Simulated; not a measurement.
# Ge(100) slab, H on both faces (90 atoms): cheaper and dearer calculations compared

Aim: see how far forces, energy and gap of Ge(100) slab, H on both faces (90 atoms) move when the settings change, and what each change costs. A setting counts as converged where the r.m.s. difference of forces stays under 1 % of the r.m.s. force.

Program: an electronic-structure code. Level of theory: Kohn-Sham DFT, PBE, PAW (set soft_2), plane waves. Results are calculated unless marked as measured.

## 1. The starting structure

The cell holds 90 atoms: 54 Ge and 36 H. Cell: a = 12.002 Å, b = 12.002 Å, c = 20.839 Å, α = 90.0°, β = 90.0°, γ = 90.0°. It derives from Ge (diamond-structure). Diamond-structure Ge (a = 5.658 Å), (100) slab of 6 atomic planes, 3 x 3 surface cells, H on the broken bonds of both faces, 12 Å of vacuum; displaced by a Gaussian of 0.02 Å. Regions: slab, 54 atoms (54 Ge); hydrogen, 36 atoms (36 H). Vacuum lies along c.

Before any run, some limits are plain. Only the Γ point is sampled in the main run, in a cell whose shortest periodic width is 12 Å.

## 2. Plane-wave single point

The first run fixes the reference, at a cutoff of 420 eV.

input.yaml reads:

```yaml
crystal:
  lattice:
    - [12.00243, 0.0, 0.0]
    - [0.0, 12.00243, 0.0]
    - [0.0, 0.0, 20.83919]
  atoms:
    - { symbol: Ge, position: [0.16692, 0.16853, 0.32897] }
    - { symbol: Ge, position: [0.0018, 0.16986, 0.39782] }
    - { symbol: Ge, position: [0.00106, 0.33303, 0.46526] }
    - { symbol: Ge, position: [0.17074, 0.0, 0.53378] }
    - { symbol: Ge, position: [0.16501, 0.16653, 0.60166] }
    - { symbol: Ge, position: [0.00286, 0.16898, 0.67085] }
    - { symbol: Ge, position: [0.1714, 0.4996, 0.33075] }
    - { symbol: Ge, position: [0.99919, 0.49816, 0.39819] }
    - { symbol: Ge, position: [0.00132, 0.66469, 0.46559] }
    - { symbol: Ge, position: [0.16664, 0.33474, 0.53477] }
    - { symbol: Ge, position: [0.16759, 0.5008, 0.60167] }
    - { symbol: Ge, position: [0.00386, 0.50194, 0.66917] }
    - { symbol: Ge, position: [0.16852, 0.83264, 0.3295] }
    - { symbol: Ge, position: [0.00479, 0.83451, 0.39939] }
    - { symbol: Ge, position: [0.00215, 0.99991, 0.46578] }
    - { symbol: Ge, position: [0.16708, 0.66778, 0.53249] }
    - { symbol: Ge, position: [0.16954, 0.83328, 0.60114] }
    - { symbol: Ge, position: [0.00158, 0.83577, 0.67169] }
    - { symbol: Ge, position: [0.50154, 0.16848, 0.32892] }
    - { symbol: Ge, position: [0.33272, 0.16608, 0.39879] }
    - { symbol: Ge, position: [0.33418, 0.33399, 0.46601] }
    - { symbol: Ge, position: [0.50042, 0.00218, 0.53423] }
    - { symbol: Ge, position: [0.50066, 0.16642, 0.60117] }
    - { symbol: Ge, position: [0.33619, 0.16472, 0.66992] }
    - { symbol: Ge, position: [0.50133, 0.50261, 0.33127] }
    - { symbol: Ge, position: [0.33643, 0.49944, 0.3983] }
    - { symbol: Ge, position: [0.33681, 0.66895, 0.4651] }
    - { symbol: Ge, position: [0.49835, 0.33304, 0.53438] }
    - { symbol: Ge, position: [0.50392, 0.49799, 0.60094] }
    - { symbol: Ge, position: [0.33417, 0.49706, 0.66988] }
    - { symbol: Ge, position: [0.50115, 0.83368, 0.32988] }
    - { symbol: Ge, position: [0.33543, 0.83274, 0.39784] }
    - { symbol: Ge, position: [0.33452, 0.00015, 0.46703] }
    - { symbol: Ge, position: [0.50287, 0.66621, 0.53361] }
    - { symbol: Ge, position: [0.50274, 0.83183, 0.60135] }
    - { symbol: Ge, position: [0.33506, 0.83592, 0.67002] }
    - { symbol: Ge, position: [0.83336, 0.165, 0.33105] }
    - { symbol: Ge, position: [0.6698, 0.16708, 0.39894] }
    - { symbol: Ge, position: [0.66671, 0.33311, 0.46766] }
    - { symbol: Ge, position: [0.83464, 0.99903, 0.53403] }
    - { symbol: Ge, position: [0.83857, 0.16787, 0.60092] }
    - { symbol: Ge, position: [0.66713, 0.16593, 0.66937] }
    - { symbol: Ge, position: [0.83601, 0.49941, 0.329] }
    - { symbol: Ge, position: [0.66583, 0.50366, 0.398] }
    - { symbol: Ge, position: [0.6687, 0.66638, 0.46669] }
    - { symbol: Ge, position: [0.83643, 0.3327, 0.53486] }
    - { symbol: Ge, position: [0.83481, 0.49785, 0.60437] }
    - { symbol: Ge, position: [0.66984, 0.49737, 0.6689] }
    - { symbol: Ge, position: [0.83799, 0.83114, 0.33018] }
    - { symbol: Ge, position: [0.66962, 0.83129, 0.39701] }
    - { symbol: Ge, position: [0.67036, 0.00058, 0.4666] }
    - { symbol: Ge, position: [0.83486, 0.66971, 0.53443] }
    - { symbol: Ge, position: [0.83414, 0.83365, 0.60254] }
    - { symbol: Ge, position: [0.67105, 0.83095, 0.67039] }
    - { symbol: H, position: [0.16582, 0.06375, 0.28957] }
    - { symbol: H, position: [0.16773, 0.27105, 0.28963] }
    - { symbol: H, position: [0.00036, 0.06065, 0.71288] }
    - { symbol: H, position: [0.99972, 0.27346, 0.71175] }
    - { symbol: H, position: [0.17066, 0.60436, 0.29009] }
    - { symbol: H, position: [0.16881, 0.39541, 0.29062] }
    - { symbol: H, position: [0.00352, 0.39742, 0.71105] }
    - { symbol: H, position: [0.00049, 0.60197, 0.71243] }
    - { symbol: H, position: [0.16711, 0.93632, 0.28774] }
    - { symbol: H, position: [0.16828, 0.72671, 0.2876] }
    - { symbol: H, position: [0.00501, 0.72935, 0.71157] }
    - { symbol: H, position: [0.00038, 0.93513, 0.71125] }
    - { symbol: H, position: [0.50207, 0.06497, 0.28916] }
    - { symbol: H, position: [0.50395, 0.26788, 0.28993] }
    - { symbol: H, position: [0.33645, 0.06157, 0.71554] }
    - { symbol: H, position: [0.33402, 0.26877, 0.71096] }
    - { symbol: H, position: [0.50036, 0.39621, 0.29014] }
    - { symbol: H, position: [0.50131, 0.60386, 0.28792] }
    - { symbol: H, position: [0.33579, 0.39637, 0.71261] }
    - { symbol: H, position: [0.33937, 0.60307, 0.71163] }
    - { symbol: H, position: [0.50316, 0.72861, 0.28918] }
    - { symbol: H, position: [0.50252, 0.93622, 0.28893] }
    - { symbol: H, position: [0.33699, 0.73282, 0.71146] }
    - { symbol: H, position: [0.33516, 0.93791, 0.71362] }
    - { symbol: H, position: [0.83423, 0.06163, 0.28798] }
    - { symbol: H, position: [0.83522, 0.27177, 0.2874] }
    - { symbol: H, position: [0.67152, 0.06107, 0.71503] }
    - { symbol: H, position: [0.67183, 0.27092, 0.71307] }
    - { symbol: H, position: [0.83626, 0.60365, 0.28763] }
    - { symbol: H, position: [0.83413, 0.39785, 0.28624] }
    - { symbol: H, position: [0.67179, 0.39813, 0.71314] }
    - { symbol: H, position: [0.6681, 0.60498, 0.71162] }
    - { symbol: H, position: [0.836, 0.9414, 0.28698] }
    - { symbol: H, position: [0.83549, 0.73057, 0.28813] }
    - { symbol: H, position: [0.66789, 0.93782, 0.71163] }
    - { symbol: H, position: [0.66852, 0.7301, 0.71235] }
kpoints:
  mp_grid: { grid: [1, 1, 1] }
hamiltonian:
  xc: pbe
scf:
  occupations: { method: fixed }
output:
  forces: true
  populations: intrinsic
  dos:
    method: { smearing: { sigma: 0.08 } }
    de: 0.1
    projected:
      site_lists:
        Ge: [Ge]
        H: [H]
        slab: [0, 1, 2, 3, 4, 5, 6, 7, 8, 9, 10, 11, 12, 13, 14, 15, 16, 17, 18, 19, 20, 21, 22, 23, 24, 25, 26, 27, 28, 29, 30, 31, 32, 33, 34, 35, 36, 37, 38, 39, 40, 41, 42, 43, 44, 45, 46, 47, 48, 49, 50, 51, 52, 53]
        hydrogen: [54, 55, 56, 57, 58, 59, 60, 61, 62, 63, 64, 65, 66, 67, 68, 69, 70, 71, 72, 73, 74, 75, 76, 77, 78, 79, 80, 81, 82, 83, 84, 85, 86, 87, 88, 89]
  eigenvalues: true
  bader: true
  write_density: true
  write_potential: true
  volumetric_format: npy
  elf: true
```

Command:

```bash
dft run input.yaml --threads 8 --pin off --max-ram 15872MiB --backend cpu --events-out ev --progress --plain --runs-dir out
```

Numbers of over 12 decimals in the logs are rounded to 6 here.

The program printed:

```text
Engine: dft, aarch64-unknown-linux-gnu
Pseudopotentials: kind: paw
Pseudopotential: Ge, paw, valence charge 14, recommended cutoff 420 eV (normal), Ge.paw
Pseudopotential: H, paw, valence charge 1, recommended cutoff 420 eV (normal), H.paw
Functional definition: PBE
  parameter kappa = 0.804
  parameter beta = 0.066725
  exchange = pbe_x(kappa = kappa, mu = beta*pi^2/3)
  correlation = pbe_c(beta = beta)
Crystal: 90 atoms, lattice volume = 3002.059 Å³
Basis set: ecut = 420 eV, 58645 PW (Γ), exchange–correlation on 162×162×288 points (8 copies of the dense FFT grid, shifted against one another)
Bands: 486, of which v1, the nominal top of the filled ones, is band 396 counted from 1 (395 counted from 0)
Symmetry: 1 space group operations
Space group: P1 (ITA 1), of the structure as read, at distance tolerance 1.4e-4 Å
k-points: 1
Non-local potential: Ge, projectors of the file, l = 0: 2, l = 1: 2, l = 2: 3, l = 3: 1
Non-local potential: H, projectors of the file, l = 0: 2, l = 1: 1
PAW form: soft (Blöchl's): semilocal exchange-correlation on the pseudo side does not see the compensation charge
PAW one-centre angular grid: Ge, 590 points (default); XC on 64 Gauss nodes
PAW one-centre angular grid: H, 110 points (default); XC on 64 Gauss nodes
Initial density: superposition of atomic densities (neutral atoms: chi_scale 0, normalization atom), corrected by the library's trained network
Initial wavefunctions: pseudopotential atomic-orbital guess
Functional: x = pbe(κ = 0.804, μ = 0.219515), c = pbe(β = 0.066725)
SCF iter   1: F=—  HF=-232481.318689 eV  |F-HF|=—  |Δ(HF+E_count)|=         —  Δρ=2.26e-3  dr2=1.83e-1  ethr=1.77e-3  ⟨swp⟩=5.0  Hψ=1498  notcnv=0  defer=81
preconditioner: auto → Resta (q_TF=auto, 2.185 Å⁻¹)  ε∞=1.8  [insulator: Δε(μ)=1.243 eV  Ē_g=21.876 eV  n_scr=542 (ndim 8)  ℏωp=19.1 eV  f_vac=0.509  ε∞_Penn≈1.8  vacuum switching on, ρ_ref=3.5e-2 e/Å³]
SCF iter   2: F=—  HF=-232481.295582 eV  |F-HF|=—  |Δ(HF+E_count)|=   2.31e-2  Δρ=1.25e-3  dr2=5.01e-2  ethr=2.30e-5  ⟨swp⟩=3.0  Hψ=957  notcnv=0  defer=88
SCF iter   3: F=—  HF=-232481.303728 eV  |F-HF|=—  |Δ(HF+E_count)|=   8.15e-3  Δρ=5.32e-4  dr2=4.09e-2  ethr=6.33e-6  ⟨swp⟩=4.0  Hψ=806  notcnv=0  defer=88
SCF iter   4: F=—  HF=-232481.300757 eV  |F-HF|=—  |Δ(HF+E_count)|=   2.97e-3  Δρ=2.14e-4  dr2=1.07e-2  ethr=5.16e-6  ⟨swp⟩=3.0  Hψ=489  notcnv=0  defer=88
SCF iter   5: F=—  HF=-232481.299269 eV  |F-HF|=—  |Δ(HF+E_count)|=   1.49e-3  Δρ=9.17e-5  dr2=9.82e-4  ethr=1.35e-6  ⟨swp⟩=2.0  Hψ=489  notcnv=0  defer=88
SCF iter   6: F=—  HF=-232481.299171 eV  |F-HF|=—  |Δ(HF+E_count)|=   9.82e-5  Δρ=4.44e-5  dr2=7.02e-5  ethr=1.24e-7  ⟨swp⟩=2.0  Hψ=566  notcnv=0  defer=81
SCF iter   7: F=—  HF=-232481.300322 eV  |F-HF|=—  |Δ(HF+E_count)|=   1.15e-3  Δρ=1.89e-5  dr2=1.16e-5  ethr=8.86e-9  ⟨swp⟩=2.0  Hψ=517  notcnv=0  defer=81
SCF iter   8: F=—  HF=-232481.300330 eV  |F-HF|=—  |Δ(HF+E_count)|=   8.17e-6  Δρ=7.47e-6  dr2=5.52e-6  ethr=1.46e-9  ⟨swp⟩=2.0  Hψ=531  notcnv=0  defer=81
SCF iter   9: F=—  HF=-232481.300331 eV  |F-HF|=—  |Δ(HF+E_count)|=   6.80e-7  Δρ=2.19e-6  dr2=1.68e-7  ethr=6.97e-10  ⟨swp⟩=2.0  Hψ=499  notcnv=0  defer=81
SCF iter  10: F=-232481.300331 eV  HF=-232481.300331 eV  |F-HF|=1.42e-8  |Δ(HF+E_count)|=   1.32e-7  Δρ=1.01e-6  dr2=3.82e-8  ethr=1.26e-11  ⟨swp⟩=18.0  Hψ=3719  notcnv=0
SCF 1 converged in 10 iterations: F = -232481.300331 eV  dr2 = 3.82e-8
  greatest PAW one-centre occupation: 0.998 electrons in one spin orbital (limit 2), on the Ge atom at site 18 (counted from 0), in its partial waves of l = 2
WARN: The output density's exchange-correlation potential varies sharply where the density is thin. Do not read a vacuum level from v_tot or v_xc, or from such a field of the output density. On a cell that repeats whose density bears no net charge and no dipole along the vacuum's axis use v_es (v_loc + v_h of the components); [...]
SCF converged after 10 iterations
Free energy (F): -232481.300331 eV
Harris-Foulkes:  -232481.300331 eV  (|F-HF|=1.42e-8)
Internal energy: -232481.300331 eV  (E = F + TS)
E sigma→0 (E₀):  -232481.300331 eV
Fermi energy:    0.845925 eV
--- Per-component energies (eV) ---
  E_band       = -13583.842672
  E_kinetic    = 6530.213964
  E_local      = -586929.793932  (includes V_loc(G=0)·N_el)
  E_nonlocal   = 22705.955956
  E_hartree    = 282511.385005
  E_xc         = -4400.887944
  E_vxc        = -3902.665614  (∫ρ·V_xc dr)
  E_paw        = -109140.118634  (= ΣΔE_a)
  E_vpaw       = -17010.293197  (= ΣTr[D̂ρ^β])
  E_aug_tail   = -0.027669  (compensation charges beyond the density's cutoff)
  E_ewald      = 156241.972924
  E_smearing   = -0.000000  (= −TS)
  E_closure    = 0.000000  (closes the sum)
  Σ components = -232481.300331   (vs F -232481.300331, Δ=0.00e0)
--- Forces (eV/Å), atoms counted from 1 ---
  atom   1  Ge     0.06087467    -0.43945045     1.31491432
  atom   2  Ge    -0.09914636    -0.53792128    -0.19718376
  atom   3  Ge    -0.00308602     0.14345637     0.32959952
  atom   4  Ge    -0.51785479     0.00452578     0.08780618
  atom   5  Ge     0.61691446    -0.00317934     0.24754109
  atom   6  Ge    -0.26696898    -0.75763938    -0.19394579
  atom   7  Ge    -0.41566679     0.12241090     0.88178589
  atom   8  Ge     0.48547611     0.13226686    -0.34277605
  atom   9  Ge    -0.19166715     0.21127186    -0.00005721
  atom  10  Ge     0.06979698    -0.13005191    -0.21399012
  atom  11  Ge     0.23899057     0.20867809     0.01565864
  atom  12  Ge    -0.25069526    -0.39534160    -0.38908305
  atom  13  Ge     0.07035669    -0.23739529     0.47203702
  atom  14  Ge    -0.20750388    -0.32124382    -0.37569721
[...]
atom  89  H      0.02570444    -0.34798664     0.02916758
  atom  90  H      0.02181043    -0.34303427     0.48409364
  max |Σ_I F_I| component: 4.51e-6 eV/Å
--- Band table (eV) ---
  k-point 0: bands = ["-23.4184", "-23.4135", "-23.4111", "-23.4088", [... 470 levels ...], "6.2472", "6.2685", "6.2891", "6.3093", "6.3177", "6.3230", "6.3495", "6.3570", "6.5535", "6.6657", "6.6849", "6.7913"]
--- intrinsic populations: 90 sites ---
  site symbol       q [e]
     0     Ge     13.8534
     1     Ge     14.0286
     2     Ge     13.9970
[...]
89      H      1.0527
  spilling = 0.000000 (of n_electrons = 792.000000)
--- Bader charges: 90 sites ---
  site symbol  charge [e]  shift [e]
     0     Ge      0.5987     0.0129
     1     Ge     -0.0231     0.0001
     2     Ge      0.0067     0.0000
[...]
89      H     -0.2787     0.0064
  estimated error of the sums over rays = 4.1e-4 e
```

Run time: 3.7 min. Hardware: 8 threads of Arm Neoverse V2, shared host; peak memory 3.9 GiB.

The program notes that the exchange-correlation potential is rough where the density is thin.

The run gave:

| Item | Value |
| --- | --- |
| free energy | -232481.3003 eV |
| free energy per atom | -2583.1256 eV/atom |
| SCF cycles | 10 |
| r.m.s. force component | 0.4008 eV/Å |
| longest force | 2.261 eV/Å |
| Fermi energy | 0.8459 eV |
| gap (highest filled to lowest empty level) | 1.222 eV |
| potential in mid-vacuum, over the Fermi level | 4.455 eV |
| potential 4.5 Å over the upper face | 4.463 eV |
| potential 4.5 Å under the lower face | 4.449 eV |

The r.m.s. force component of 0.40 eV/Å sets the scale for the differences below.

## 3. Functional r2SCAN (500 eV)

The meta-GGA r2SCAN uses the kinetic energy density as well as the density and its gradient. Besides, the cutoff goes from 420 to 500 eV.

This step: Kohn-Sham DFT, r2SCAN, PAW (set soft_2), plane waves.

Edit input.yaml of step 2 so:

```diff
@@ -10,3 +10,3 @@
 hamiltonian:
-  xc: pbe
+  xc: r2scan
 scf:
@@ -15,5 +15,5 @@
   forces: true
-  populations: intrinsic
+  populations: true
   dos:
-    method: { smearing: { sigma: 0.08 } }
+    method: { smearing: { sigma: 0.15 } }
     de: 0.1
@@ -26,6 +26 @@
   eigenvalues: true
-  bader: true
-  write_density: true
-  write_potential: true
-  volumetric_format: npy
-  elf: true
```

The program printed:

```text
[...]
Crystal: 90 atoms, lattice volume = 3002.059 Å³
Basis set: ecut = 500 eV, 75995 PW (Γ), exchange–correlation on 360×360×640 points (64 copies of the dense FFT grid, shifted against one another)
Bands: 486, of which v1, the nominal top of the filled ones, is band 396 counted from 1 (395 counted from 0)
Symmetry: 1 space group operations
[...]
k-points: 1
[...]
SCF iter   1: F=—  HF=-232912.351743 eV  |F-HF|=—  |Δ(HF+E_count)|=         —  Δρ=5.26e-3  dr2=4.61e-1  dr2_τ=2.77e-1  ethr=1.77e-3  ⟨swp⟩=5.0  Hψ=1500  notcnv=0  defer=81
[...]
SCF iter   9: F=—  HF=-232912.129160 eV  |F-HF|=—  |Δ(HF+E_count)|=   6.31e-7  Δρ=3.55e-6  dr2=3.68e-7  dr2_τ=7.30e-9  ethr=7.48e-10  ⟨swp⟩=2.0  Hψ=509  notcnv=0  defer=86
SCF iter  10: F=-232912.129161 eV  HF=-232912.129161 eV  |F-HF|=1.90e-8  |Δ(HF+E_count)|=   3.73e-7  Δρ=1.11e-6  dr2=4.57e-8  dr2_τ=7.34e-10  ethr=1.26e-11  ⟨swp⟩=14.0  Hψ=2984  notcnv=0
SCF 1 converged in 10 iterations: F = -232912.129161 eV  dr2 = 4.57e-8
[...]
SCF converged after 10 iterations
Free energy (F): -232912.129161 eV
[...]
Internal energy: -232912.129161 eV  (E = F + TS)
E sigma→0 (E₀):  -232912.129161 eV
Fermi energy:    0.637824 eV
[...]
Σ components = -232912.129161   (vs F -232912.129161, Δ=0.00e0)
--- Forces (eV/Å), atoms counted from 1 ---
  atom   1  Ge     0.05569256    -0.44415830     1.31408251
  atom   2  Ge    -0.10342267    -0.54566994    -0.19284346
  atom   3  Ge    -0.00889464     0.14843889     0.33053657
  atom   4  Ge    -0.52910125     0.00419301     0.08755957
[...]
atom  90  H      0.03054808    -0.10795081     0.33111187
  max |Σ_I F_I| component: 3.31e-5 eV/Å
--- Band table (eV) ---
[...]
--- Löwdin populations: 90 sites ---
  site symbol       q [e]
     0     Ge     13.7991
     1     Ge     14.0056
     2     Ge     13.9729
[...]
89      H      1.0398
  spilling = 0.002779 (of n_electrons = 792.000000)
```

Wall time 67 s (8 threads); peak memory 8.2 GiB.

Forces differ from the reference by 103 meV/Å r.m.s., 26 % of their size; the gap by +0.37 eV.

## 4. Dispersion D3(BJ)

Semilocal functionals miss long-range dispersion, so a term for it is added. Such a term doesn't depend on the density, so the levels stay.

This step: Kohn-Sham DFT, PBE+D3(BJ), PAW (set soft_2), plane waves.

Edit input.yaml of step 3 so:

```diff
@@ -10,3 +10,4 @@
 hamiltonian:
-  xc: r2scan
+  xc: pbe
+  dispersion: d3bj
 scf:
@@ -17,3 +18,3 @@
   dos:
-    method: { smearing: { sigma: 0.15 } }
+    method: { smearing: { sigma: 0.08 } }
     de: 0.1
```

The program printed:

```text
[...]
Crystal: 90 atoms, lattice volume = 3002.059 Å³
Basis set: ecut = 420 eV, 58645 PW (Γ), exchange–correlation on 162×162×288 points (8 copies of the dense FFT grid, shifted against one another)
Bands: 486, of which v1, the nominal top of the filled ones, is band 396 counted from 1 (395 counted from 0)
Symmetry: 1 space group operations
[...]
k-points: 1
[...]
SCF iter   1: F=—  HF=-232495.036163 eV  |F-HF|=—  |Δ(HF+E_count)|=         —  Δρ=2.26e-3  dr2=1.83e-1  ethr=1.77e-3  ⟨swp⟩=5.0  Hψ=1498  notcnv=0  defer=81
[...]
SCF iter   9: F=—  HF=-232495.017805 eV  |F-HF|=—  |Δ(HF+E_count)|=   6.80e-7  Δρ=2.19e-6  dr2=1.68e-7  ethr=6.97e-10  ⟨swp⟩=2.0  Hψ=499  notcnv=0  defer=81
SCF iter  10: F=-232495.017805 eV  HF=-232495.017805 eV  |F-HF|=1.52e-8  |Δ(HF+E_count)|=   1.32e-7  Δρ=1.01e-6  dr2=3.82e-8  ethr=1.26e-11  ⟨swp⟩=14.0  Hψ=2406  notcnv=0
SCF 1 converged in 10 iterations: F = -232495.017805 eV  dr2 = 3.82e-8
[...]
SCF converged after 10 iterations
Free energy (F): -232495.017805 eV
[...]
Internal energy: -232495.017805 eV  (E = F + TS)
E sigma→0 (E₀):  -232495.017805 eV
Fermi energy:    0.845925 eV
[...]
Σ components = -232495.017805   (vs F -232495.017805, Δ=0.00e0)
--- Forces (eV/Å), atoms counted from 1 ---
  atom   1  Ge     0.06002905    -0.43959592     1.38901051
  atom   2  Ge    -0.09839514    -0.53639252    -0.15160440
  atom   3  Ge    -0.00272637     0.14305967     0.34590576
  atom   4  Ge    -0.51740969     0.00533918     0.07088300
[...]
atom  90  H      0.02190415    -0.34660174     0.46405410
  max |Σ_I F_I| component: 2.92e-6 eV/Å
--- Band table (eV) ---
[...]
--- Löwdin populations: 90 sites ---
  site symbol       q [e]
     0     Ge     13.8135
     1     Ge     14.0052
     2     Ge     13.9757
[...]
89      H      1.0362
  spilling = 0.002580 (of n_electrons = 792.000000)
```

The job ended after 31 s (8 threads; peak memory 3.9 GiB).

Forces differ from the reference by 24 meV/Å r.m.s., 6.0 % of their size.

[end of part 1 of 3]

[Logs are printed without paths, hosts, clocks, repeated set-up lines and the standing remarks that a program may print on its own settings, such as how far it seeks lower states.]

[Hosts, paths, dates, database ids (printed as entryN), source tags and the programs' standing remarks are cut or masked in the printed files.]
